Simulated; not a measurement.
# Mo(100) with 4 layers of random Mo-Cu, 2x2: scattering by chemical disorder, part 2 of 2

Wanted: resistance against the alloy's length, first Mo(100) with 4 layers of random Mo-Cu, 2x2.

unnamed code; plane-wave DFT, PBE, PAW files; ballistic transport by layer matching (Landauer), zero bias; PAW set soft_1.

So far. Step 3 (With 8 alloy layers): Over the solved energies the transmission per spin lies between 2.01 and 2.03, out of 6.68 channels of the lead on average (up to 6.84).

## (4) With 12 alloy layers

In 12 layers a share of 0.25 of the sites is given to Cu at random. A fresh draw is used; the growth of the resistance with length is what counts.

System of this step: Mo(100) with 12 layers of random Mo-Cu, 2x2. The cell holds 88 atoms: 76 Mo and 12 Cu. Cell: a = 6.294 Å, b = 6.294 Å, c = 34.617 Å, α = 90.0°, β = 90.0°, γ = 90.0°. It derives from Mo. Regions: lead, 40 atoms (40 Mo); scattering region, 48 atoms (36 Mo and 12 Cu). The structure is stacked along c, and the current runs across the ab planes.

File input.yaml:

```yaml
crystal:
  lattice:
    - [6.294, 0.0, 0.0]
    - [0.0, 6.294, 0.0]
    - [0.0, 0.0, 34.617]
  atoms:
    - { symbol: Mo, position: [0.0, 0.0, 0.0227272727] }
    - { symbol: Mo, position: [0.0, 0.5, 0.0227272727] }
    - { symbol: Mo, position: [0.5, 0.0, 0.0227272727] }
    - { symbol: Mo, position: [0.5, 0.5, 0.0227272727] }
    - { symbol: Mo, position: [0.25, 0.25, 0.0681818182] }
    - { symbol: Mo, position: [0.25, 0.75, 0.0681818182] }
    - { symbol: Mo, position: [0.75, 0.25, 0.0681818182] }
    - { symbol: Mo, position: [0.75, 0.75, 0.0681818182] }
    - { symbol: Mo, position: [0.0, 0.0, 0.1136363636] }
    - { symbol: Mo, position: [0.0, 0.5, 0.1136363636] }
    - { symbol: Mo, position: [0.5, 0.0, 0.1136363636] }
    - { symbol: Mo, position: [0.5, 0.5, 0.1136363636] }
    - { symbol: Mo, position: [0.25, 0.25, 0.1590909091] }
    - { symbol: Mo, position: [0.25, 0.75, 0.1590909091] }
    - { symbol: Mo, position: [0.75, 0.25, 0.1590909091] }
    - { symbol: Mo, position: [0.75, 0.75, 0.1590909091] }
    - { symbol: Mo, position: [0.0, 0.0, 0.2045454545] }
    - { symbol: Mo, position: [0.0, 0.5, 0.2045454545] }
    - { symbol: Mo, position: [0.5, 0.0, 0.2045454545] }
    - { symbol: Mo, position: [0.5, 0.5, 0.2045454545] }
    - { symbol: Mo, position: [0.25, 0.25, 0.25] }
    - { symbol: Mo, position: [0.25, 0.75, 0.25] }
    - { symbol: Mo, position: [0.75, 0.25, 0.25] }
    - { symbol: Mo, position: [0.75, 0.75, 0.25] }
    - { symbol: Mo, position: [0.0, 0.0, 0.2954545455] }
    - { symbol: Mo, position: [0.0, 0.5, 0.2954545455] }
    - { symbol: Cu, position: [0.5, 0.0, 0.2954545455] }
    - { symbol: Mo, position: [0.5, 0.5, 0.2954545455] }
    - { symbol: Cu, position: [0.25, 0.25, 0.3409090909] }
    - { symbol: Cu, position: [0.25, 0.75, 0.3409090909] }
    - { symbol: Mo, position: [0.75, 0.25, 0.3409090909] }
    - { symbol: Mo, position: [0.75, 0.75, 0.3409090909] }
    - { symbol: Mo, position: [0.0, 0.0, 0.3863636364] }
    - { symbol: Cu, position: [0.0, 0.5, 0.3863636364] }
    - { symbol: Mo, position: [0.5, 0.0, 0.3863636364] }
    - { symbol: Mo, position: [0.5, 0.5, 0.3863636364] }
    - { symbol: Cu, position: [0.25, 0.25, 0.4318181818] }
    - { symbol: Mo, position: [0.25, 0.75, 0.4318181818] }
    - { symbol: Cu, position: [0.75, 0.25, 0.4318181818] }
    - { symbol: Mo, position: [0.75, 0.75, 0.4318181818] }
    - { symbol: Mo, position: [0.0, 0.0, 0.4772727273] }
    - { symbol: Mo, position: [0.0, 0.5, 0.4772727273] }
    - { symbol: Cu, position: [0.5, 0.0, 0.4772727273] }
    - { symbol: Mo, position: [0.5, 0.5, 0.4772727273] }
    - { symbol: Mo, position: [0.25, 0.25, 0.5227272727] }
    - { symbol: Mo, position: [0.25, 0.75, 0.5227272727] }
    - { symbol: Mo, position: [0.75, 0.25, 0.5227272727] }
    - { symbol: Mo, position: [0.75, 0.75, 0.5227272727] }
    - { symbol: Mo, position: [0.0, 0.0, 0.5681818182] }
    - { symbol: Mo, position: [0.0, 0.5, 0.5681818182] }
    - { symbol: Mo, position: [0.5, 0.0, 0.5681818182] }
    - { symbol: Mo, position: [0.5, 0.5, 0.5681818182] }
    - { symbol: Cu, position: [0.25, 0.25, 0.6136363636] }
    - { symbol: Mo, position: [0.25, 0.75, 0.6136363636] }
    - { symbol: Cu, position: [0.75, 0.25, 0.6136363636] }
    - { symbol: Mo, position: [0.75, 0.75, 0.6136363636] }
    - { symbol: Mo, position: [0.0, 0.0, 0.6590909091] }
    - { symbol: Cu, position: [0.0, 0.5, 0.6590909091] }
    - { symbol: Mo, position: [0.5, 0.0, 0.6590909091] }
    - { symbol: Cu, position: [0.5, 0.5, 0.6590909091] }
    - { symbol: Mo, position: [0.25, 0.25, 0.7045454545] }
    - { symbol: Mo, position: [0.25, 0.75, 0.7045454545] }
    - { symbol: Mo, position: [0.75, 0.25, 0.7045454545] }
    - { symbol: Cu, position: [0.75, 0.75, 0.7045454545] }
    - { symbol: Mo, position: [0.0, 0.0, 0.75] }
    - { symbol: Mo, position: [0.0, 0.5, 0.75] }
    - { symbol: Mo, position: [0.5, 0.0, 0.75] }
    - { symbol: Mo, position: [0.5, 0.5, 0.75] }
    - { symbol: Mo, position: [0.25, 0.25, 0.7954545455] }
    - { symbol: Mo, position: [0.25, 0.75, 0.7954545455] }
    - { symbol: Mo, position: [0.75, 0.25, 0.7954545455] }
    - { symbol: Mo, position: [0.75, 0.75, 0.7954545455] }
    - { symbol: Mo, position: [0.0, 0.0, 0.8409090909] }
    - { symbol: Mo, position: [0.0, 0.5, 0.8409090909] }
    - { symbol: Mo, position: [0.5, 0.0, 0.8409090909] }
    - { symbol: Mo, position: [0.5, 0.5, 0.8409090909] }
    - { symbol: Mo, position: [0.25, 0.25, 0.8863636364] }
    - { symbol: Mo, position: [0.25, 0.75, 0.8863636364] }
    - { symbol: Mo, position: [0.75, 0.25, 0.8863636364] }
    - { symbol: Mo, position: [0.75, 0.75, 0.8863636364] }
    - { symbol: Mo, position: [0.0, 0.0, 0.9318181818] }
    - { symbol: Mo, position: [0.0, 0.5, 0.9318181818] }
    - { symbol: Mo, position: [0.5, 0.0, 0.9318181818] }
    - { symbol: Mo, position: [0.5, 0.5, 0.9318181818] }
    - { symbol: Mo, position: [0.25, 0.25, 0.9772727273] }
    - { symbol: Mo, position: [0.25, 0.75, 0.9772727273] }
    - { symbol: Mo, position: [0.75, 0.25, 0.9772727273] }
    - { symbol: Mo, position: [0.75, 0.75, 0.9772727273] }
kpoints:
  mp_grid: { grid: [4, 4, 1] }
hamiltonian:
  xc: pbe
  pseudopotentials: { kind: paw, paw: { folder: soft_1 } }
scf:
  occupations: { method: fermi_dirac, width: 0.1 }
output:
  transmission: { leads: [[0, 4]], kmesh: [8, 8], e_range: [-0.05, 0.05], de: 0.05 }
  write_potential: true
  write_density: true
  volumetric_format: npy
```

On the command line:

```console
$ dft run input.yaml --threads 4 --pin off --max-ram 15360MiB --backend cpu --events-out ev --progress --plain --runs-dir out
```

Numbers of over 12 decimals in the logs are rounded to 6 here.

The program printed:

```text
[...]
Crystal: 88 atoms, lattice volume = 1371.333 Å³
Basis set: ecut = 420 eV, 26839 PW (Γ)
Bands: 776, of which v1, the nominal top of the filled ones, is band 646 counted from 1 (645 counted from 0)
Symmetry: 1 space group operations
[...]
k-points: 10 of 16 (time reversal used)
[...]
SCF iter   1: F=—  HF=-456207.953085 eV  |F-HF|=—  |Δ(HF+E_count)|=         —  Δρ=1.13e-1  dr2=3.89e2  ethr=3.10e-3  ⟨swp⟩=5.0  Hψ=22880  notcnv=0
[...]
SCF iter  13: F=-456152.280630 eV  HF=-456152.280630 eV  |F-HF|=5.09e-8  |Δ(HF+E_count)|=   1.76e-8  Δρ=1.15e-6  dr2=6.38e-8  ethr=7.74e-12  ⟨swp⟩=5.8  Hψ=22845  notcnv=0
SCF 1 converged in 13 iterations: F = -456152.280630 eV  dr2 = 6.38e-8
[...]
transmission: 228 of 2278 steps passed
transmission: 456 of 2278 steps passed
[...]
transmission: 2278 of 2278 steps passed
SCF converged after 13 iterations
Free energy (F): -456152.280630 eV
[...]
Internal energy: -456150.008190 eV  (E = F + TS)
E sigma→0 (E₀):  -456151.144410 eV
Entropy (-TS):   -2.272440 eV (-25.823 meV/atom)
Fermi energy:    19.767477 eV
[...]
--- Band table (eV; the first three rows and the last of 10) ---
  k-point 0: bands = [... 642 lower, 19.8219, 19.8418, 19.8595, 19.8954, 19.9262, 19.9441, 19.9982, 20.0077, ... 126 higher]
  k-point 1: bands = [... 642 lower, 19.7444, 19.7509, 19.7747, 19.7947, 19.8153, 19.8299, 19.8454, 19.8690, ... 126 higher]
  k-point 2: bands = [... 642 lower, 19.7124, 19.7179, 19.7483, 19.8107, 19.8371, 19.8507, 19.8951, 19.9316, ... 126 higher]
  k-point 9: bands = [... 642 lower, 19.4281, 19.4582, 19.4969, 19.5245, 19.5605, 19.6011, 19.6802, 19.7980, ... 126 higher]
--- Transmission ---
  basis      : 349 plane waves across, 67 finite elements along
  points     : 34, standing for a mesh of 8 x 8
[...]
channels       : 6.593750e0 a spin
[...]
slowest decay  : 0.0467 /Å at (0.5000, 0.3750)
  junction   : crystal 0 to crystal 0, 0.70 to 33.74 Å
    transmission   : 2.004023e0 a spin
[...]
```

The job ended after 17 min (4 threads of AMD EPYC 9R14 (Zen 4), shared host; peak memory 8.8 GiB; 64 min of CPU time).

Numbers from this step:

```
free energy                                   : -456152.2806 eV
energy at zero smearing                       : -456151.1444 eV
Fermi energy                                  : 19.77 eV
transmission per spin nearest the Fermi level : 2.004
step of the lead's potential                  : 3.8 meV
```

Per spin. The transmission, zone mean by energy, zero at the Fermi level:

| energy (eV) | transmission, zone mean |
| --- | --- |
| -0.0500 | 2.03 |
| 0.0000 | 2.00 |
| 0.0500 | 2.02 |

Over the solved energies the transmission per spin lies between 2.00 and 2.03, out of 6.68 channels of the lead on average (up to 6.84).

## (5) The fit

This step: plane-wave DFT, PBE, PAW files; ballistic transport by layer matching (Landauer), zero bias; residual resistivity from the slope of the area resistance, atoms on the host's lattice; PAW set soft_1.

Numbers from this step:

```
resistivity           : 56.20 µΩ cm
intercept             : 0.8210 fΩ m²
scatter about the fit : 0.1632 fΩ m²
```

Resistance, by row:

| run | length (Å) | T | channels N | RA (fΩ m²) |
| --- | --- | --- | --- | --- |
| n4 | 6.294 | 2.805 | 6.698 | 1.059 |
| n8 | 12.59 | 2.025 | 6.677 | 1.759 |
| n12 | 18.88 | 2.019 | 6.677 | 1.767 |

Table of area resistance by length of the alloy:

| length of the alloy (Å) | area resistance (fΩ m²) |
| --- | --- |
| 6.29 | 1.06 |
| 12.59 | 1.76 |
| 18.88 | 1.77 |

The area resistance goes from 1.1 to 1.8 fΩ m² between 6.3 and 18.9 Å, a slope of 56 µΩ cm.

By hand from the end points: (1.767 − 1.059) fΩ m² / (18.88 − 6.29) Å = 56 µΩ cm, since 1 fΩ m² per Å is 1000 µΩ cm.

## (6) Summary of results

| Property | Result |
| --- | --- |
| resistivity from the slope | 56.2 µΩ cm |
| area resistance over 6.29 Å | 1.06 fΩ m² |
| area resistance over 12.6 Å | 1.76 fΩ m² |
| area resistance over 18.9 Å | 1.77 fΩ m² |

In words: The slope gives 56 µΩ cm. The points scatter by 0.16 fΩ m² about the line, with one random draw a length in a 2x2 cell, so the slope is a rough value. Read with a model of isotropic scattering on a spherical Fermi surface and the lead's 1.3×10¹⁵ S/m², this slope means a mean free path near 10 Å; over these lengths the model's slope is within 3 % of its bulk resistivity. The atoms sit on the host's lattice, so scattering by size misfit is left out. A lead's potential steps by up to 26 meV from period to period, which the log calls too much, so longer leads could move the result.

[Logs are printed without paths, hosts, clocks, repeated set-up lines and the standing remarks that a program may print on its own settings, such as how far it seeks lower states.]

[Hosts, paths, dates, database ids (printed as entryN), source tags and the programs' standing remarks are cut or masked in the printed files.]
